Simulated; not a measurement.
Records of electronic-structure calculations.

## CaSnSe3 (model cell, started as cubic perovskite with Sn in the octahedra): relaxing the cell for a phonon run

Symmetry: Pm-3m, No. 221, cubic system. Conventional cell: a = 5.209 Å, b = 5.209 Å, c = 5.209 Å, α = 90.00°, β = 90.00°, γ = 90.00°. Ca has 12 Se at 3.68 Å nearest. Sn has 6 Se at 2.60 Å nearest. Nearest to Se lie 2 Sn at 2.60 Å and 4 Ca at 3.68 Å. Farther neighbours and most contacts between anions are not listed.

- method: DFT PBEsol, scalar-relativistic, plane waves, PAW; PAW set soft_1
- program: unnamed code
- settings of one run: cutoff 420 eV, 8×8×8 k-mesh, Methfessel-Paxton occupations, smearing width 0.2 eV, PAW set soft 1
- cost: 3 runs, 23 s in all on 4 threads of Arm Neoverse V2, shared host (the runs of this entry)
- notes: The structure was built from a prototype and need not be the compound’s stable phase. Spin-orbit coupling is left out, which can matter for the heavy elements here. The PAW files were made for PBE and serve the other functionals too. The starting cell was built on a prototype and not taken from a measurement, so the phase need not exist.
- space group after relaxation (within 0.01 Å): Pm-3m
- lattice constant a: 5.209 Å
- lattice constant b: 5.209 Å
- lattice constant c: 5.209 Å
- volume per atom: 28.3 Å³

The forces vanish by symmetry and the pressure is 0.005 GPa, within the tolerances set. The cell now holds 28.26 Å³/atom. The relaxation keeps the symmetry of its start, so it says nothing on stability against lower symmetry.

[Hosts, paths, dates, database ids (printed as entryN), source tags and the programs' standing remarks are cut or masked in the printed files.]
